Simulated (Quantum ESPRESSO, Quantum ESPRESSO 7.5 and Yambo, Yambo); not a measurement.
# PtS2 (1T monolayer): Bethe-Salpeter spectra with Yambo

Wanted: excitons and ε₂ of PtS2 (1T monolayer), with cost.

Calculated with Quantum ESPRESSO 7.5 and Yambo 5.3.0; PBE and many-body steps on it, plane waves.

## 1. Set-up

The cell holds 3 atoms: 1 Pt and 2 S. Its edges and angles: a = 3.574 Å, b = 3.574 Å, c = 15.000 Å, α = 90.0°, β = 90.0°, γ = 120.0°. Vacuum lies along c.

The structure was relaxed with PBE. The runs that relaxed it are not among those shown. Spin-orbit coupling is left out unless a step names it.

## 2. Empty states on the mesh, 6×6×1 mesh, 92 bands

This step: Quantum ESPRESSO 7.5; DFT, PBE, plane waves, norm-conserving pseudopotentials.

The sums over transitions need many empty states on a uniform mesh; this step solves for them.

File pw.in:

```
&control
  calculation = 'nscf'
  prefix = 'x'
  outdir = 'o'
  pseudo_dir = 'pseudo'
/
&system
  ibrav = 0
  nat = 3
  ntyp = 2
  ecutwfc = 76.0
  nbnd = 92
  force_symmorphic = .true.
/
&electrons
  conv_thr = 1e-9
  electron_maxstep = 80
  diago_full_acc = .true.
  diago_thr_init = 5e-6
/
ATOMIC_SPECIES
  Pt 195.08 Pt.upf
  S 32.06 S.upf
CELL_PARAMETERS angstrom
  3.5735367340 0.0000000000 0.0000000000
  -1.7867683670 3.0947735930 0.0000000000
  0.0000000000 0.0000000000 15.0000000000
ATOMIC_POSITIONS crystal
  Pt 0.0000000000 0.0000000000 0.5000000000
  S 0.3333333333 0.6666666667 0.5818567013
  S 0.6666666667 0.3333333333 0.4181432987
K_POINTS automatic
  6 6 1 0 0 0
```

Run with:

```bash
$ OMP_NUM_THREADS=1 mpirun -n 4 pw.x -nk 4 -in pw.in > pw.out
```

The program printed:

```text
Program PWSCF v.7.5 starts

     This program is part of the open-source Quantum ESPRESSO suite
     for quantum simulation of materials; please cite
         "P. Giannozzi et al., J. Phys.:Condens. Matter 21 395502 (2009);
         "P. Giannozzi et al., J. Phys.:Condens. Matter 29 465901 (2017);
         "P. Giannozzi et al., J. Chem. Phys. 152 154105 (2020);
     in publications or presentations arising from this work. More details at

     Atomic positions and unit cell read from directory:
     o/x.save/

     Message from routine setup:
[...]
k = 0.0000 0.3849 0.0000 ( 12540 PWs)   bands (ev):

[...]
29.2746  29.2887  29.5042  29.5060  30.0552  30.8745  31.0772  31.2220
    31.4940  31.9094  32.1593  32.4024  32.5824  32.9870  33.2268  33.6140
    34.0009  34.0714  34.3191  34.7382

          k = 0.0000-0.5774 0.0000 ( 12518 PWs)   bands (ev):

     [... further k-points ...]

     highest occupied, lowest unoccupied level (ev):    -0.8916    1.1476

     XML data file, pseudopotentials, collected wavefunctions

=------------------------------------------------------------------------------=
   JOB DONE.
=------------------------------------------------------------------------------=
```

Elapsed: 25 s, on 4 MPI ranks of Arm Neoverse V1, shared host; peak memory 0.71 GiB; 1.7 min of CPU time.

This step gave:

| Property | Result |
| --- | --- |
| gap | 2.039 eV |
| k of the valence top | 0.1667, 0.1667, 0 |
| k of the conduction bottom | 0, 0.1667, 0 |
| least direct gap | 2.065 eV |
| k points computed | 7 |
| lowest point of the top converged band, above the valence top | 33.73 eV |

On this mesh the gap is 2.039 eV.

The density comes from a self-consistent run that is not shown.

## 3. Conversion and set-up

This step: Yambo 5.3.0; conversion and set-up on PBE, plane waves, norm-conserving pseudopotentials.

The states are converted to the many-body program's format and the q mesh is built.

Run with:

```bash
$ (cd o/x.save; p2y > p2y.log; mv SAVE ../..); yambo > setup.log
```

The program printed:

```text
 Yambo, version 5.3.0

 [02] CORE Variables Setup
 =========================

  [02.01] Unit cells
  ==================

  Cell kind             :  HCP
  Atoms in the cell     :  Pt  S
  number of Pt atoms    :  1
  number of S  atoms    :  2

  List of atomic masses
  Mass of Pt    :  195.0800
  Mass of S     :  32.06000

  List of atomic coordinates    : [cc]
  Pt1       :   0.00000   0.00000  14.17295  order 1
  S1       : -0.33765E-09   3.8988       16.493      order 2
  S2       :   3.37650   1.94942  11.85264  order 3

[...]
BZ  Q-points                                      :   36

 K/Q-points units:
 rlu = crystal or reduced units; cc = cartesian coordinates; iku = interal k-units

 Q [1]          [rlu]:  0.000000  0.000000  0.000000
 Q [2]          [rlu]:  0.48455E-17  0.16667       0.0000
 Q [3]          [rlu]:  0.96910E-17  0.33333       0.0000
 Q [4]          [rlu]: -0.14536E-16 -0.50000       0.0000
 Q [5]          [rlu]:  0.166667  0.166667  0.000000
 Q [6]          [rlu]:  0.166667  0.333333  0.000000
 Q [7]          [rlu]:  0.333333  0.333333  0.000000

  [03.01] X indexes
  =================

   [03.01.01] Sigma indexes
   ========================

 [06] Game Over & Game summary
```

## 4. Screening and self-energy, 6×6×1 mesh, 92 bands, screening to 129.3 eV

Now the one-shot GW correction: screening in the RPA, then the self-energy of the levels asked for.

This step: G0W0 on PBE, plane waves, norm-conserving pseudopotentials.

File gw1.in:

```
HF_and_locXC
gw0
dyson
ppa
em1d
rim_cut
rim_w
RandQpts= 3000000
RandGvec= 100 RL
CUTGeo= "slab z"
RandGvecW= 9 RL
EXXRLvcs= 76 Ry
VXCRLvcs= 304 Ry
Chimod= "HARTREE"
% BndsRnXp
 1 | 92 |
%
NGsBlkXp= 9.5 Ry
% LongDrXp
 1 | 1 | 0 |
%
% GbndRnge
 1 | 92 |
%
DysSolver= "n"
ExtendOut
PPAPntXp= 27.21138 eV
% QPkrange
 1 | 7 | 10 | 17 |
%
```

Run with:

```bash
$ OMP_NUM_THREADS=1 mpirun -n 4 yambo -F gw1.in -J gw1 -C gw1 > gw1.log
```

The program printed:

```text
 Yambo, version 5.3.0

 [02] CORE Variables Setup
 =========================

  [... cell, symmetries and grids as in the set-up ...]

  [02.05] Energies & Occupations
  ==============================

  [X] === General ===
  [X] Electronic Temperature                        :  0.000000  0.000000 [eV K]
  [X] Bosonic    Temperature                        :  0.000000  0.000000 [eV K]
  [X] Finite Temperature mode                       : no
  [X] El. density                                   :  0.18084E+24 [cm-3]
[...]
Sc bands terminator                              : no
  Sx RL components                                 :  12631

  QP @ state[ 1 ] K range                          :   1   7
  QP @ state[ 1 ] b range                          :  10  17
  GF energies kind                                 : Perdew, Burke & Ernzerhof(X)+Perdew, Burke & Ernzerhof(C)
  GF WF`s kind                                     : Perdew, Burke & Ernzerhof(X)+Perdew, Burke & Ernzerhof(C)
  Xs energies kind                                 : Perdew, Burke & Ernzerhof(X)+Perdew, Burke & Ernzerhof(C)
  Xs WF`s kind                                     : Perdew, Burke & Ernzerhof(X)+Perdew, Burke & Ernzerhof(C)

 [14] Game Over & Game summary
```

This step gave:

```yaml
g0w0_gap_on_the_mesh: 3.297 eV
starting_gap_on_the_mesh: 2.039 eV
k_of_the_valence_top: 0, 0.1667, 0
k_of_the_conduction_bottom: 0, 0.1667, 0
least_direct_g0w0_gap_on_the_computed_points: 3.297 eV
```

The gap on the mesh goes from 2.04 eV to 3.30 eV, a correction of +1.26 eV.

The gap opens by 1.257 eV; the next steps shift the empty bands rigidly by 1.232 eV, the correction at the start's least direct gap.

## 5. Excitons

Optical absorption needs the electron-hole interaction, solved here in a basis of vertical transitions on the mesh.

This step: Bethe-Salpeter equation on PBE with a scissors shift, plane waves, norm-conserving pseudopotentials.

File bse2.in:

```
optics
bss
bse
em1s
dipoles
rim_cut
rim_w
RandQpts= 3000000
RandGvec= 100 RL
CUTGeo= "slab z"
RandGvecW= 9 RL
Chimod= "HARTREE"
BSKmod= "SEX"
BSEmod= "resonant"
BSSmod= "d"
BSENGexx= 30 Ry
BSENGBlk= 6 Ry
% BSEQptR
 1 | 1 |
%
% BSEBands
 7 | 20 |
%
% BEnRange
 0 | 8 | eV
%
% BDmRange
 0.1 | 0.1 | eV
%
BEnSteps= 161
% BLongDir
 1 | 0 | 0 |
%
% BndsRnXs
 1 | 51 |
%
NGsBlkXs= 6 Ry
% LongDrXs
 1 | 1 | 0 |
%
% KfnQP_E
 1.232 | 1.0 | 1.0 |
%
WRbsWF
```

Run with:

```bash
$ OMP_NUM_THREADS=1 mpirun -n 4 yambo -F bse2.in -J bse2 -C bse2 > bse2.log
```

The program printed:

```text
 Yambo, version 5.3.0

 [02] CORE Variables Setup
 =========================

  [... cell, symmetries and grids as in the set-up ...]

  [02.05] Energies & Occupations
  ==============================

  [X] === General ===
  [X] Electronic Temperature                        :  0.000000  0.000000 [eV K]
  [X] Bosonic    Temperature                        :  0.000000  0.000000 [eV K]
  [X] Finite Temperature mode                       : no
  [X] El. density                                   :  0.18084E+24 [cm-3]
  [X] Fermi Level                                   : -0.891573 [eV]

  [X] === Gaps and Widths ===
  [X] Conduction Band Min                           :  2.039184 [eV]
  [X] Valence Band Max                              :  0.000000 [eV]
  [X] Filled Bands                                  :  15
  [X] Empty Bands                                   :   16   92
  [X] Direct Gap                                    :  2.064822 [eV]
  [X] Direct Gap localized at k                     :  2
  [X] Indirect Gap                                  :  2.039184 [eV]
  [X] Indirect Gap between kpts                     :   5   2
  [X] Last valence band width                       :  1.366419 [eV]
  [X] 1st conduction band width                     :  1.156560 [eV]

 [03] Transferred momenta grid and indexing
 ==========================================

 [BZ sampling] Q-grid is User defined and/or read from the database

 IBZ Q-points                                      :   7
 BZ  Q-points                                      :   36

 K/Q-points units:
 rlu = crystal or reduced units; cc = cartesian coordinates; iku = interal k-units

 Q [1]          [rlu]:  0.000000  0.000000  0.000000
 Q [2]          [rlu]:  0.48455E-17  0.16667       0.0000
 Q [3]          [rlu]:  0.96910E-17  0.33333       0.0000
 Q [4]          [rlu]: -0.14536E-16 -0.50000       0.0000
 Q [5]          [rlu]:  0.166667  0.166667  0.000000
 Q [6]          [rlu]:  0.166667  0.333333  0.000000
 Q [7]          [rlu]:  0.333333  0.333333  0.000000

  [03.01] X + BSE indexes
  =======================

   [03.01.01] Sigma indexes
   ========================

 [04] Coloumb potential Random Integration (RIM)
 ===============================================

 Performing RIM of v_slab

  [04.01] RIM initialization
  ==========================

  * Diagonal components only detected *

  8 x (sBL volume)        :  0.049239 [a.u.]
  sBZ random points       :  3000000
  Points outside the sBZ  :  24001124
  RL volume               :  0.221577 [a.u.]
  Integrated volume       :  0.221567 [a.u.]

  [04.02] RIM integrals
  =====================

  Gamma point sphere radius             :  0.042044 [a.u.]
  Points outside the sphere             :  2398760
  [Int_sBZ(q=0) 1/q^2]*(Vol_sBZ)^(-1/3) =:  7.537039
                                 should be <:  7.795600

  Summary of Coulomb integrals for non-metallic bands |Q|[au] RIM/Bare

  Q [1] 0.100000E-4 0.966832 * Q [2] 0.179061 1.019959
  Q [5] 0.310143 1.030508 * Q [3] 0.358122 1.026927
  Q [6] 0.473751 1.018421 * Q [4] 0.537183 1.015215
  Q [7] 0.620285 1.011349
  Non-periodic chartesian directions : none
  Optical renormalization            :  28.34589 [au]
  Polarizability dimension           : length

 [05] Coloumb potential CutOffslab
 =================================

 Cut directionsZ
 Slab Cutoff:Z
 Symmetry test passed : yes

 [WARNING] [Xs] User bands 1-51 break level degeneracy

 [06] External/Internal QP corrections
 =====================================

 [QP_apply] Action to be applied: USER defined scissor

  [06.01]  QP corrections report
  ==============================

  [K+QP] === General ===
  [K+QP] Electronic Temperature                     :  0.000000  0.000000 [eV K]
  [K+QP] Bosonic    Temperature                     :  0.000000  0.000000 [eV K]
  [K+QP] Finite Temperature mode                    : no
  [K+QP] El. density                                :  0.18084E+24 [cm-3]
  [K+QP] Fermi Level                                :  0.000000 [eV]

[...]
[WARNING] [r,Vnl^pseudo] included in position and velocity dipoles.

  [WARNING] In case H contains other non local terms, these are neglected

 [08] Static Dielectric Matrix
 =============================

 [WR./bse2//ndb.em1s]------------------------------------------------------------
  Brillouin Zone Q/K grids (IBZ/BZ)                :    7   36    7   36
  RL vectors                                       :  15319 [WF]
  Coulomb cutoff potential                         : slab z
  Electronic Temperature                           :  0.000000 [K]
  Bosonic    Temperature                           :  0.000000 [K]
  Static diel. fun.  energies                      : Perdew, Burke & Ernzerhof(X)+Perdew, Burke & Ernzerhof(C)
  wavefunctions                                    : Perdew, Burke & Ernzerhof(X)+Perdew, Burke & Ernzerhof(C)
  Global Gauge                                     : length
  X matrix size                                    :  305
  X band range                                     :    1   51
  X e/h energy range                               : -1.000000 -1.000000 [eV]
  X Time ordering                                  : T
  X Hxc Kernel                                     : HARTREE
  X Drude frequency                                :  0.000000  0.000000
  X poles                                          :  100.0000 [o/o]
  RL vectors in the sum                            :  15319
  [r,Vnl] included                                 : yes
  Field direction                                  :  0.707107E-5  0.707107E-5   0.00000
  BZ energy Double Grid                            : no
  BZ energy DbGd points                            : 0
  BZ Q point size factor                           : -1.000000
  X Optical Averaged directions                    : none

 [09] Bethe Salpeter Equation driver
 ===================================

 [WARNING] Coulomb cutoff at q=0. Default/Suggested Lkind= bar

  [09.01] Bethe Salpeter Equation @q1
  ===================================

   [09.01.01] Transition pre-analysis @q1
   ======================================

   [09.01.02] Transition Groups build-up @q1
   =========================================

   [BSK] Transition groups (total):  14
   [BSK] Size (resonant):  1620
   [BSK]         (total):  1620
   [BSK] N. of matrices :  1

   [09.01.03] Loading Dipoles @q1
   ==============================

   [09.01.04] Independent Particles properties @q1
   ===============================================

   Optical renormalization       :  28.34589 [a.u.]
   Polarizability dimension      : length

   ==========================================================

   [BSE] Exchange components :  3091
   [BSE] Correlation components :   305  1449

    [09.01.05.01] RIM-W interpolation
    =================================

    [WARNING] RIM-W works only for 2D semiconductors with slab cutoff
    Found compatible q grid: 2D
    q_min[ 1 ]:  0.16667      0.47076E-13   0.0000     [rlu]
     0.166667  0.083333  0.000000 [iku]
    q_min[ 2 ]:  0.48455E-17  0.16667       0.0000     [rlu]
     0.48455E-17  0.16667       0.0000     [iku]
    G-vectors :   9
    G-vectors loaded:   63
    Number of interpolated frequencies:  1

    Evaluating coefficients q = 0

    [09.01.05.02] RIM-W integrals
    =============================

    8 x (sBL volume)        :  0.049239 [a.u.]
    sBZ random points       :  3000000
    Points outside the sBZ  :  24001124
    RL volume               :  0.221577 [a.u.]
    Integrated volume       :  0.221567 [a.u.]

    [09.01.05.03] RIM integrals
    ===========================

    Comparison between head Wc = W - v averages: < Wc > [au] RIM-W/RIM

     < -Wc [Q = 1] > 0.358019E-1 0.443825E-4 * < -Wc [Q = 2] > 0.005430 0.005238
     < -Wc [Q = 3] > 0.965970E-3 0.945965E-3 * < -Wc [Q = 4] > 0.319704E-3 0.316157E-3
     < -Wc [Q = 5] > 0.001420 0.001385 * < -Wc [Q = 6] > 0.452770E-3 0.447090E-3
     < -Wc [Q = 7] > 0.206435E-3 0.204155E-3

    Comparison between head Wc = W - v averages: < Wc > [au] RIM-W/RIM

     < -Wc [G = 1,G`=0] > 0.358019E-1 0.443825E-4 * < -Wc [G = 2,G`=0] >-0.002269 0.000000
     < -Wc [G = 3,G`=0] >-0.002268 0.000000 * < -Wc [G = 4,G`=0] > 0.495277E-4  0.00000
     < -Wc [G = 5,G`=0] > 0.494834E-4  0.00000 * < -Wc [G = 6,G`=0] > 0.117020E-3  0.00000
     < -Wc [G = 7,G`=0] > 0.117063E-3  0.00000 * < -Wc [G = 8,G`=0] >-0.316947E-4  0.00000
     < -Wc [G = 9,G`=0] >-0.316964E-4  0.00000

    [09.01.05.04] Screened interaction header I/O
    =============================================

    [09.01.05.05] Main kernel loop
    ==============================

    [09.01.05.06] Wave-Function Phases
    ==================================

    [BSE] WF phases found       :  74.82993 [o/o]

   [09.01.06] BSE solver(s) @q1
   ============================

   [09.01.07] Diago Solver @q1
   ===========================

 [12] Game Over & Game summary
```

This step gave:

```
transitions in the window                                      : 1620
direct gap of the transition levels                            : 3.297 eV
lowest state                                                   : 2.293 eV
first strong exciton (over a fiftieth of the strongest listed) : 2.351 eV
binding of the lowest state below the direct gap               : 1.004 eV
```

The lowest state lies at 2.293 eV, 1.004 eV under the direct gap.

Lines within 3 meV are set at the lowest of them, and the highest group, which the list may cut short, is left out. Lines of the exciton spectrum (strongest = 100):

| position (eV) | lines merged | strength, relative |
| --- | --- | --- |
| 2.293 | 2 | 0.0 |
| 2.351 | 1 | 1.1 |
| 2.371 | 2 | 100 |
| 2.391 | 2 | 12 |
| 2.398 | 1 | 0.3 |
| 2.406 | 1 | 0.0 |
| 2.410 | 1 | 0.0 |
| 2.423 | 1 | 0.0 |
| 2.443 | 1 | 0.0 |
| 2.450 | 3 | 5.3 |
| 2.458 | 1 | 0.0 |
| 2.485 | 1 | 0.5 |
| 2.494 | 1 | 0.1 |
| 2.565 | 2 | 0.3 |
| 2.589 | 2 | 16 |

The Im polarisability of the sheet has structure finer than the step of the table below, so its rows give means over 0.25 eV, whole bins alone (the curve runs from 0 to 8 eV). Peaks (eV: height): BSE 2.400: 51.8, 2.900: 23.4, 6.850: 10.6; no electron-hole interaction 3.350: 27.8, 3.850: 24.2, 4.150: 20.6, 5.100: 10.7.

Sheet polarisability (bohr); field along x; broadening 0.1 eV; transition window only. Limits: finite bands, cutoff and mesh; no spin polarisation; d states lean on the start; no spin-orbit coupling; exciton not shown settled in the k mesh. Im polarisability of the sheet against photon energy; means over each step:

| photon energy (eV) | BSE | no electron-hole interaction |
| --- | --- | --- |
| 0.25 | 0.217 | 0.101 |
| 0.50 | 0.269 | 0.116 |
| 0.75 | 0.344 | 0.135 |
| 1.00 | 0.459 | 0.159 |
| 1.25 | 0.649 | 0.191 |
| 1.50 | 1.00 | 0.234 |
| 1.75 | 1.82 | 0.296 |
| 2.00 | 4.66 | 0.388 |
| 2.25 | 26.2 | 0.539 |
| 2.50 | 32.7 | 0.818 |
| 2.75 | 17.3 | 1.45 |
| 3.00 | 16.5 | 3.76 |
| 3.25 | 15.3 | 18.4 |
| 3.50 | 9.30 | 22.8 |
| 3.75 | 5.90 | 18.5 |
| 4.00 | 6.95 | 16.7 |
| 4.25 | 9.19 | 18.1 |
| 4.50 | 6.99 | 12.4 |
| 4.75 | 4.89 | 7.55 |
| 5.00 | 2.61 | 8.54 |
| 5.25 | 3.02 | 8.66 |
| 5.50 | 2.90 | 7.67 |
| 5.75 | 2.48 | 6.32 |
| 6.00 | 5.42 | 3.24 |
| 6.25 | 3.66 | 3.54 |
| 6.50 | 4.65 | 2.46 |
| 6.75 | 6.82 | 3.15 |
| 7.00 | 8.53 | 4.86 |
| 7.25 | 4.79 | 3.96 |
| 7.50 | 4.18 | 3.83 |
| 7.75 | 4.52 | 6.13 |

(Part 1 of 4 ends here.)

[Paths, hosts, dates, memory and timing lines, banners, echoed tables and standing remarks are left out of the program output.]

[Logs are printed without paths, hosts, clocks, repeated set-up lines and the standing remarks that a program may print on its own settings, such as how far it seeks lower states.]

[Runs of the session that timed out or met a known fault of the program may be left out.]

[Hosts, paths, dates, database ids (printed as entryN), source tags and the programs' standing remarks are cut or masked in the printed files.]
